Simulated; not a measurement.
## Simulated STM of Cr(100)-(2x1)-Tl surface alloy

Aim: Tersoff-Hamann images and vacuum spectra of Cr(100)-(2x1)-Tl surface alloy.

Method: plane-wave DFT, PBE, built-in PAW, in the first sound run; inputs show where later runs differ.

This is a report of a sequence of runs, with most program output left out.

## Step 1: Set-up

The cell holds 10 atoms: 9 Cr and 1 Tl. Its edges and angles: a = 5.760 Å, b = 2.880 Å, c = 23.156 Å, α = 90.0°, β = 90.0°, γ = 90.0°. Vacuum lies along c.

## Step 2: Relaxation

The structure is relaxed first, because levels and dipoles at a surface follow the positions of the outer atoms.

Input file input.yaml:

```yaml
crystal:
  lattice:
    - [5.76, 0.0, 0.0]
    - [0.0, 2.88, 0.0]
    - [0.0, 0.0, 23.156]
  atoms:
    - { symbol: Cr, position: [0.0, 0.0, 0.367075488], spin: 2.0 }
    - { symbol: Cr, position: [0.5, 0.0, 0.367075488], spin: 2.0 }
    - { symbol: Cr, position: [0.25, 0.5, 0.4292623942], spin: -2.0 }
    - { symbol: Cr, position: [0.75, 0.5, 0.4292623942], spin: -2.0 }
    - { symbol: Cr, position: [0.0, 0.0, 0.4914493004], spin: 2.0 }
    - { symbol: Cr, position: [0.5, 0.0, 0.4914493004], spin: 2.0 }
    - { symbol: Cr, position: [0.25, 0.5, 0.5536362066], spin: -2.0 }
    - { symbol: Cr, position: [0.75, 0.5, 0.5536362066], spin: -2.0 }
    - { symbol: Cr, position: [0.0, 0.0, 0.6158231128], spin: 2.0 }
    - { symbol: Tl, position: [0.5, 0.0, 0.632924512] }
magnetization:
  spin_polarized: true
kpoints:
  mp_grid: { grid: [5, 10, 1] }
hamiltonian:
  xc: pbe
scf:
  occupations: { method: fermi_dirac, width: 0.1 }
  convergence: { dr2_threshold: 1.0e-08 }
efield:
  axis: 3
  dipole_correction: true
  ramp_position: 0.97
  ramp_width: 0.06
relax:
  f_tol: 0.015
  max_steps: 90
  constraints: [{ sites: [0, 1, 2, 3] }]
output:
  write_potential: true
  write_density: true
  volumetric_format: npy
```

On the command line:

```console
$ dft run input.yaml --threads 4 --pin off --max-ram 6144MiB --backend cpu --events-out ev --progress --plain --runs-dir out
```

Wall time 2.2 min (4 threads of AMD EPYC 9R14 (Zen 4), shared host); peak memory 1.8 GiB.

Relaxation path:

| step | energy less that of the first step (eV) | largest force component (eV/Å) |
| --- | --- | --- |
| 1 | 0.0000 | 1.5085 |
| 2 | -0.2501 | 0.4878 |
| 3 | -0.3117 | 0.1024 |
| 4 | -0.3151 | 0.0223 |
| 5 | -0.3153 | 0.0082 |

Forces are held to the 4 operations that the run works with; a distortion that breaks them can't arise in this run.

The atoms that moved most (Å):

| atom | dx | dy | dz | length |
| --- | --- | --- | --- | --- |
| Tl10 | 0.000 | 0.000 | 0.449 | 0.449 |
| Cr9 | 0.000 | 0.000 | -0.049 | 0.049 |
| Cr6 | 0.000 | 0.000 | 0.043 | 0.043 |
| Cr7 | -0.024 | 0.000 | 0.008 | 0.025 |
| Cr8 | 0.024 | 0.000 | 0.008 | 0.025 |
| Cr5 | 0.000 | 0.000 | 0.022 | 0.022 |

This step gave:

* energy at zero smearing: -41837.8897 eV
* total moment: 4.279 μB
* work function, upper face: 4.125 eV
* work function, lower face: 3.734 eV
* dipole along the normal: -0.03582 e·Å
* step between the vacuum levels: 0.3908 eV

Site moment by atom:

| atom | site moment (μB) |
| --- | --- |
| Cr1 | 2.63 |
| Cr2 | 2.66 |
| Cr3 | -1.63 |
| Cr4 | -1.63 |
| Cr5 | 1.30 |
| Cr6 | 1.47 |
| Cr7 | -1.76 |
| Cr8 | -1.76 |
| Cr9 | 2.32 |
| Tl10 | -0.03 |

The relaxation took 5 steps and lowered the energy by 0.32 eV; the largest force on the free atoms ends at 0.0082 eV/Å.

The work function of the upper face is 4.12 eV.

## Step 3: Band densities for the images

This step: plane-wave DFT, PBE, built-in PAW; Tersoff-Hamann images.

In the Tersoff-Hamann model the current follows the density of the states between the Fermi level and the bias, at the tip's place. That density is a faint tail, so the mesh is dense, empty bands are added and converged tightly, and narrow windows give the spectrum.

Input file input.yaml:

```yaml
crystal:
  lattice:
    - [5.76, 0.0, 0.0]
    - [0.0, 2.88, 0.0]
    - [0.0, 0.0, 23.156]
  atoms:
    - { symbol: Cr, position: [0.0, 0.0, 0.367075488], spin: 2.0 }
    - { symbol: Cr, position: [0.5, 0.0, 0.367075488], spin: 2.0 }
    - { symbol: Cr, position: [0.25, 0.5, 0.4292623942], spin: -2.0 }
    - { symbol: Cr, position: [0.75, 0.5, 0.4292623942], spin: -2.0 }
    - { symbol: Cr, position: [0.0, 0.0, 0.4924178115], spin: 2.0 }
    - { symbol: Cr, position: [0.5, 0.0, 0.4933164179], spin: 2.0 }
    - { symbol: Cr, position: [0.2458337778, 0.5, 0.5539784785], spin: -2.0 }
    - { symbol: Cr, position: [0.7541662222, 0.5, 0.5539784785], spin: -2.0 }
    - { symbol: Cr, position: [0.0, 0.0, 0.6136919743], spin: 2.0 }
    - { symbol: Tl, position: [0.5, 0.0, 0.6523263363] }
magnetization:
  spin_polarized: true
kpoints:
  mp_grid: { grid: [10, 20, 1] }
hamiltonian:
  xc: pbe
scf:
  occupations: { method: fermi_dirac, width: 0.05 }
  convergence: { dr2_threshold: 1.0e-09 }
  n_extra_bands: 22
efield:
  axis: 3
  dipole_correction: true
  ramp_position: 0.97
  ramp_width: 0.06
output:
  band_densities:
    - { e_range: [-0.2, 0] }
    - { e_range: [-0.7, 0] }
    - { e_range: [-1.5, 0] }
    - { e_range: [0, 0.2] }
    - { e_range: [0, 0.7] }
    - { e_range: [0, 1.5] }
    - { e_range: [-2.0, -1.8] }
    - { e_range: [-1.8, -1.6] }
    - { e_range: [-1.6, -1.4] }
    - { e_range: [-1.4, -1.2] }
    - { e_range: [-1.2, -1.0] }
    - { e_range: [-1.0, -0.8] }
    - { e_range: [-0.8, -0.6] }
    - { e_range: [-0.6, -0.4] }
    - { e_range: [-0.4, -0.2] }
    - { e_range: [0.2, 0.4] }
    - { e_range: [0.4, 0.6] }
    - { e_range: [0.6, 0.8] }
    - { e_range: [0.8, 1.0] }
    - { e_range: [1.0, 1.2] }
    - { e_range: [1.2, 1.4] }
    - { e_range: [1.4, 1.6] }
    - { e_range: [1.6, 1.8] }
    - { e_range: [1.8, 2.0] }
  band_residual_tolerance: 0.0001
  dos: { projected: true, e_range: [-5, 4] }
  write_potential: true
  write_density: true
  volumetric_format: npy
```

Wall time 4.2 min (4 threads); peak memory 4.6 GiB.

Numbers from this step:

```yaml
energy_at_zero_smearing: -41837.8982 eV
total_moment: 4.214 μB
work_function_upper_face: 4.141 eV
work_function_lower_face: 3.722 eV
dipole_along_the_normal: -0.03842 e·Å
decay_constant_at_minus_0p2_v: 1.103 Å⁻¹
decay_constant_at_minus_0p7_v: 1.124 Å⁻¹
decay_constant_at_minus_1p5_v: 1.157 Å⁻¹
decay_constant_at_plus_0p2_v: 1.094 Å⁻¹
decay_constant_at_plus_0p7_v: 1.056 Å⁻¹
decay_constant_at_plus_1p5_v: 1.016 Å⁻¹
step_between_the_vacuum_levels: 0.4191 eV
```

Tip height over the top atom over a1 and a2. Constant current at the density 9.871e-06 e/Å^3, sample bias +0.7 V.

Ten even steps from '_' (4.12 Å) to '@' (4.71 Å):
```
__..::--==**##%%@@@@@@@@@@%%##**==--::..
__....--==**##%%@@@@@@@@@@%%##**==--....
____..--==**##%%@@@@@@@@@@%%##**==--..__
____..--==**##%%@@@@@@@@@@%%##**==--..__
____..--==**##%%@@@@@@@@@@%%##**==--..__
____..--==**##%%@@@@@@@@@@%%##**==--..__
____..::==++##%%@@@@@@@@@@%%##++==::..__
____..::==++##%%@@@@@@@@@@%%##++==::..__
____..::==++##%%@@@@@@@@@@%%##++==::..__
____..::==++##%%%%@@@@@@%%%%##++==::..__
____..::==++##%%@@@@@@@@@@%%##++==::..__
____..::==++##%%@@@@@@@@@@%%##++==::..__
____..::==++##%%@@@@@@@@@@%%##++==::..__
____..--==**##%%@@@@@@@@@@%%##**==--..__
____..--==**##%%@@@@@@@@@@%%##**==--..__
____..--==**##%%@@@@@@@@@@%%##**==--..__
____..--==**##%%@@@@@@@@@@%%##**==--..__
__....--==**##%%@@@@@@@@@@%%##**==--....
__..::--==**##%%@@@@@@@@@@%%##**==--::..
__..::--==**##%%@@@@@@@@@@%%##**==--::..
```
Columns: a1 from 0 to 0.95; rows upwards: a2 from 0 to 0.95.

Tip height over the top atom over a1 and a2. Constant current at the density 3.252e-05 e/Å^3, sample bias +1.5 V, tip polarisation 0.4 along the up spin.

Ten even steps from '_' (4.17 Å) to '@' (4.71 Å):
```
____..--==**##%%@@@@@@@@@@%%##**==--..__
____..--==**##%%@@@@@@@@@@%%##**==--..__
____..::==++##%%@@@@@@@@@@%%##++==::..__
____..::==++##%%@@@@@@@@@@%%##++==::..__
____..::==++##%%@@@@@@@@@@%%##++==::..__
____..::==++##%%@@@@@@@@@@%%##++==::..__
____..::==++##%%%%@@@@@@%%%%##++==::..__
____..::==++**%%%%@@@@@@%%%%**++==::..__
____..::==++**%%%%@@@@@@%%%%**++==::..__
____..::==++**%%%%@@@@@@%%%%**++==::..__
____..::==++**%%%%@@@@@@%%%%**++==::..__
____..::==++**%%%%@@@@@@%%%%**++==::..__
____..::==++##%%%%@@@@@@%%%%##++==::..__
____..::==++##%%@@@@@@@@@@%%##++==::..__
____..::==++##%%@@@@@@@@@@%%##++==::..__
____..::==++##%%@@@@@@@@@@%%##++==::..__
____..::==++##%%@@@@@@@@@@%%##++==::..__
____..--==**##%%@@@@@@@@@@%%##**==--..__
____..--==**##%%@@@@@@@@@@%%##**==--..__
____..--==**##%%@@@@@@@@@@%%##**==--..__
```
Columns: a1 from 0 to 0.95; rows upwards: a2 from 0 to 0.95.

Tip height over the top atom over a1 and a2. Constant current at the density 1.287e-04 e/Å^3, sample bias -0.2 V.

Values in Å, 12 rows by 16 columns, each cell a mean:
```
2.57 2.61 2.72 2.85 3.01 3.13 3.21 3.26 3.28 3.26 3.20 3.11 2.97 2.83 2.70 2.60
2.55 2.60 2.71 2.84 3.00 3.12 3.20 3.25 3.27 3.25 3.19 3.10 2.96 2.82 2.69 2.59
2.54 2.58 2.69 2.82 2.98 3.10 3.19 3.24 3.26 3.23 3.17 3.08 2.94 2.80 2.67 2.57
2.51 2.56 2.66 2.80 2.96 3.08 3.16 3.22 3.24 3.21 3.15 3.06 2.92 2.78 2.64 2.55
2.50 2.54 2.65 2.78 2.94 3.06 3.15 3.20 3.22 3.20 3.14 3.04 2.90 2.76 2.63 2.53
2.49 2.53 2.64 2.77 2.94 3.05 3.14 3.19 3.21 3.19 3.13 3.04 2.89 2.75 2.62 2.52
2.49 2.54 2.64 2.78 2.94 3.06 3.14 3.20 3.22 3.19 3.13 3.04 2.90 2.75 2.62 2.52
2.51 2.55 2.66 2.79 2.95 3.07 3.16 3.21 3.23 3.20 3.15 3.05 2.91 2.77 2.64 2.54
2.53 2.57 2.68 2.81 2.97 3.09 3.18 3.23 3.25 3.22 3.16 3.07 2.93 2.79 2.66 2.56
2.55 2.60 2.70 2.84 3.00 3.11 3.20 3.25 3.27 3.24 3.18 3.09 2.95 2.81 2.68 2.58
2.56 2.61 2.71 2.85 3.01 3.12 3.21 3.26 3.28 3.25 3.20 3.11 2.97 2.83 2.69 2.60
2.57 2.62 2.72 2.86 3.02 3.13 3.22 3.27 3.28 3.26 3.20 3.11 2.97 2.83 2.70 2.60
```
Columns: a1 from 0 to 0.95; rows upwards: a2 from 0 to 0.95.

Tip height over the top atom over a1 and a2. Constant current at the density 1.034e-05 e/Å^3, sample bias -1.5 V, tip polarisation 0.4 along the up spin.

Values in Å, 12 rows by 16 columns, each cell a mean:
```
4.34 4.35 4.39 4.44 4.51 4.56 4.60 4.63 4.64 4.62 4.60 4.55 4.49 4.44 4.38 4.35
4.33 4.35 4.39 4.44 4.51 4.56 4.60 4.62 4.63 4.62 4.59 4.55 4.49 4.43 4.38 4.35
4.33 4.35 4.39 4.44 4.50 4.55 4.59 4.62 4.63 4.61 4.59 4.55 4.48 4.43 4.38 4.34
4.33 4.34 4.38 4.43 4.49 4.55 4.58 4.61 4.62 4.61 4.58 4.54 4.48 4.42 4.37 4.34
4.32 4.34 4.38 4.43 4.49 4.54 4.58 4.60 4.61 4.60 4.57 4.53 4.47 4.42 4.37 4.33
4.32 4.34 4.37 4.42 4.49 4.54 4.58 4.60 4.61 4.60 4.57 4.53 4.47 4.41 4.37 4.33
4.32 4.34 4.37 4.42 4.49 4.54 4.58 4.60 4.61 4.60 4.57 4.53 4.47 4.42 4.37 4.33
4.32 4.34 4.38 4.43 4.49 4.54 4.58 4.61 4.62 4.60 4.58 4.54 4.47 4.42 4.37 4.34
4.33 4.35 4.38 4.43 4.50 4.55 4.59 4.61 4.62 4.61 4.58 4.54 4.48 4.42 4.37 4.34
4.33 4.35 4.39 4.44 4.51 4.56 4.60 4.62 4.63 4.62 4.59 4.55 4.49 4.43 4.38 4.34
4.34 4.35 4.39 4.44 4.51 4.56 4.60 4.63 4.64 4.62 4.60 4.55 4.49 4.43 4.38 4.35
4.34 4.35 4.39 4.45 4.51 4.56 4.60 4.63 4.64 4.63 4.60 4.56 4.49 4.44 4.39 4.35
```
Columns: a1 from 0 to 0.95; rows upwards: a2 from 0 to 0.95.

Density over a1 and a2. Constant height 4.5 Å over the top atom, sample bias -1.5 V, tip polarisation 0.4 along the up spin.

Ten even steps from '0' (0.69 × 1e-5 e/Å³) to '9' (1.46 × 1e-5 e/Å³):
```
00113467899987643110
00013467899987643100
00012457899987542100
00012457899987542100
00012457899987542100
00012456889886542100
00012356788876532100
00012356788876532100
00012356788876532100
00012356788876532100
00012356788876532100
00012356788876532100
00012356788876532100
00012456889886542100
00012457899987542100
00012457899987542100
00012457899987542100
00013467899987643100
00113467899987643110
00113467899987643110
```
Columns: a1 from 0 to 0.95; rows upwards: a2 from 0 to 0.95.

Local density of states 4 A over the top atom against energy, zero at the Fermi level; values in e/(Å³ eV):

| energy (eV) | mean over the cell | over Tl (atom 10) | over Cr (atom 9) |
| --- | --- | --- | --- |
| -1.90 | 8.1e-6 | 1.5e-5 | 2.5e-6 |
| -1.70 | 2.0e-5 | 3.1e-5 | 1.1e-5 |
| -1.50 | 3.3e-5 | 5.5e-5 | 1.6e-5 |
| -1.30 | 2.4e-5 | 3.9e-5 | 1.2e-5 |
| -1.10 | 7.9e-6 | 1.6e-5 | 2.1e-6 |
| -0.90 | 9.0e-6 | 1.7e-5 | 3.6e-6 |
| -0.70 | 1.6e-5 | 2.6e-5 | 8.0e-6 |
| -0.50 | 1.4e-5 | 2.1e-5 | 9.1e-6 |
| -0.30 | 2.7e-5 | 2.7e-5 | 3.1e-5 |
| -0.10 | 7.4e-5 | 1.2e-4 | 3.6e-5 |
| 0.10 | 4.3e-5 | 7.1e-5 | 2.5e-5 |
| 0.30 | 2.6e-5 | 4.3e-5 | 1.4e-5 |
| 0.50 | 4.1e-5 | 7.5e-5 | 1.6e-5 |
| 0.70 | 5.7e-5 | 1.0e-4 | 2.3e-5 |
| 0.90 | 6.0e-5 | 1.1e-4 | 2.7e-5 |
| 1.10 | 9.2e-5 | 1.1e-4 | 8.2e-5 |
| 1.30 | 6.9e-5 | 1.1e-4 | 4.8e-5 |
| 1.50 | 7.4e-5 | 8.7e-5 | 7.4e-5 |
| 1.70 | 9.0e-5 | 1.4e-4 | 5.6e-5 |
| 1.90 | 1.0e-4 | 1.1e-4 | 1.0e-4 |

Table of spin polarisation of the vacuum states at 4 A by energy, zero at the Fermi level:

| energy (eV) | mean over the cell | over Tl (atom 10) | over Cr (atom 9) |
| --- | --- | --- | --- |
| -1.90 | -0.276 | -0.460 | 0.537 |
| -1.70 | 0.459 | 0.299 | 0.841 |
| -1.50 | -0.320 | -0.384 | -0.107 |
| -1.30 | -0.374 | -0.280 | -0.535 |
| -1.10 | 0.604 | 0.628 | 0.107 |
| -0.90 | -0.0632 | -0.0287 | -0.245 |
| -0.70 | -0.696 | -0.671 | -0.706 |
| -0.50 | -0.354 | -0.325 | -0.394 |
| -0.30 | 0.631 | 0.262 | 0.830 |
| -0.10 | -0.479 | -0.584 | -0.201 |
| 0.10 | 0.121 | -0.0168 | 0.291 |
| 0.30 | 0.467 | 0.387 | 0.573 |
| 0.50 | 0.692 | 0.665 | 0.652 |
| 0.70 | 0.639 | 0.820 | 0.00470 |
| 0.90 | 0.498 | 0.732 | -0.193 |
| 1.10 | -0.331 | 0.197 | -0.852 |
| 1.30 | -0.0440 | 0.303 | -0.537 |
| 1.50 | -0.234 | 0.289 | -0.675 |
| 1.70 | 0.102 | 0.380 | -0.474 |
| 1.90 | 0.365 | 0.446 | 0.159 |

States from -1.5 to 0 eV. Table of planar mean of the window's density by height over the top atom:

| height over the top atom (Å) | planar mean of the window's density (e/Å³) |
| --- | --- |
| 1.50 | 0.00895 |
| 1.75 | 0.00550 |
| 2.00 | 0.00329 |
| 2.25 | 0.00192 |
| 2.50 | 0.00111 |
| 2.75 | 6.4e-4 |
| 3.00 | 3.7e-4 |
| 3.25 | 2.1e-4 |
| 3.50 | 1.2e-4 |
| 3.75 | 6.6e-5 |
| 4.00 | 3.7e-5 |
| 4.25 | 2.1e-5 |
| 4.50 | 1.2e-5 |
| 4.75 | 6.5e-6 |
| 5.00 | 3.6e-6 |
| 5.25 | 2.0e-6 |
| 5.50 | 1.1e-6 |
| 5.75 | 6.1e-7 |
| 6.00 | 3.4e-7 |
| 6.25 | 1.9e-7 |
| 6.50 | 1.0e-7 |
| 6.75 | 5.7e-8 |

Projected DOS per atom over height of the atomic layer and energy from the Fermi level. Layers: Cr2 Cr2 Cr2 Cr2 Cr Tl from below.

Values in states/eV, 22 rows by 6 columns, each cell a mean:
```
2.24 1.58 1.60 1.43 1.72 0.36
1.50 1.71 1.64 1.57 1.97 0.41
1.97 2.49 2.72 2.59 2.61 0.57
2.48 3.08 3.41 2.68 3.13 0.58
1.43 1.25 1.17 0.96 0.99 0.40
1.20 0.80 0.60 0.87 0.75 0.44
0.88 0.47 0.58 0.63 0.74 0.60
0.90 0.43 0.62 0.72 0.94 0.81
1.22 0.76 0.90 1.08 1.12 0.51
2.42 1.43 1.56 1.72 1.96 0.41
2.25 1.62 1.49 1.85 2.11 0.57
1.66 1.63 1.61 1.77 2.35 0.90
1.84 1.98 1.89 1.84 2.01 0.55
1.49 1.64 1.54 1.64 1.78 0.42
1.56 1.67 1.30 1.37 1.11 0.36
1.20 1.79 1.32 1.20 0.94 0.22
1.01 1.24 1.48 1.13 0.75 0.22
0.66 1.22 1.50 1.05 0.56 0.23
0.35 0.80 0.91 0.56 0.38 0.19
0.23 0.39 0.41 0.33 0.20 0.29
0.19 0.29 0.27 0.28 0.19 0.39
0.18 0.22 0.22 0.22 0.14 0.33
```
Columns: height of the atomic layer (Å) from 8.5 to 15.1 (not evenly spaced); rows upwards: energy from the Fermi level (eV) from -4.97 to 2.31.

Site moment by atom:

| atom | site moment (μB) |
| --- | --- |
| Cr1 | 2.63 |
| Cr2 | 2.67 |
| Cr3 | -1.65 |
| Cr4 | -1.65 |
| Cr5 | 1.31 |
| Cr6 | 1.49 |
| Cr7 | -1.79 |
| Cr8 | -1.79 |
| Cr9 | 2.32 |
| Tl10 | -0.03 |

Spin density in the ca plane at fractional y = 0.000, with atoms of Cr and Tl within 0.2 Å of it.

Ten even steps from '0' (0.0 e/Å³) to '9' (3.7 e/Å³), each cell a mean:
```
00013641000023200001462000000000000000000000
00001110000000000000110000000000000000000000
00000000000000000000000000000000000000000000
00000000000000000000000000000000000000000000
00000000000000000000000000000000000000000000
00001110000000000000000000000000000000000000
00013741000023200000000000000000000000000000
00014951000025300000000000000000000000000000
00002320000012100000000000000000000000000000
00000000000000000000000000000000000000000000
00000000000000000000000000000000000000000000
00000000000000000000000000000000000000000000
00000000000000000000000000000000000000000000
00002320000011100000231000000000000000000000
00014951000024200001683000000000000000000000
```
Columns run along c (16.0 Å, from fractional 0.29 to 0.98 of the cell), rows up along a (5.8 Å). Atoms in or near the plane, at fractional coordinates: Cr at (0.37, 0.00), Cr at (0.37, 0.50), Cr at (0.49, 0.00), Cr at (0.49, 0.50), Cr at (0.61, 0.00), Tl at (0.65, 0.50).

Band density in the ca plane at fractional y = 0.000, with atoms of Cr and Tl within 0.2 Å of it.

Ten steps, logarithmic in the rise over the least value, from '0' (0.00 Å⁻³) to '9' (0.21 Å⁻³), each cell a mean:
```
12467985202467643236887542110000000000000000
12334642111234322223443332110000000000000000
12233332211222222222332222210000000000000000
11233332211222222222322232211000000000000000
12233432111233222222222233321000000000000000
12335652111235422211221223332100000000000000
12357875101467643211112332332100000000000000
12357985102478753211103332332100000000000000
12346763101246533211211223332100000000000000
12234542111234322212222223321100000000000000
11233332211223222222222233221000000000000000
11233332211222222222322222211000000000000000
12234432111123222222332322110000000000000000
12346764111246532224675432110000000000000000
13468996202578753237997642110000000000000000
```
Columns run along c (16.0 Å, from fractional 0.29 to 0.98 of the cell), rows up along a (5.8 Å). Atoms in or near the plane, at fractional coordinates: Cr at (0.37, 0.00), Cr at (0.37, 0.50), Cr at (0.49, 0.00), Cr at (0.49, 0.50), Cr at (0.61, 0.00), Tl at (0.65, 0.50).

[end of part 1 of 2]

[Logs are printed without paths, hosts, clocks, repeated set-up lines and the standing remarks that a program may print on its own settings, such as how far it seeks lower states.]

[Hosts, paths, dates, database ids (printed as entryN), source tags and the programs' standing remarks are cut or masked in the printed files.]
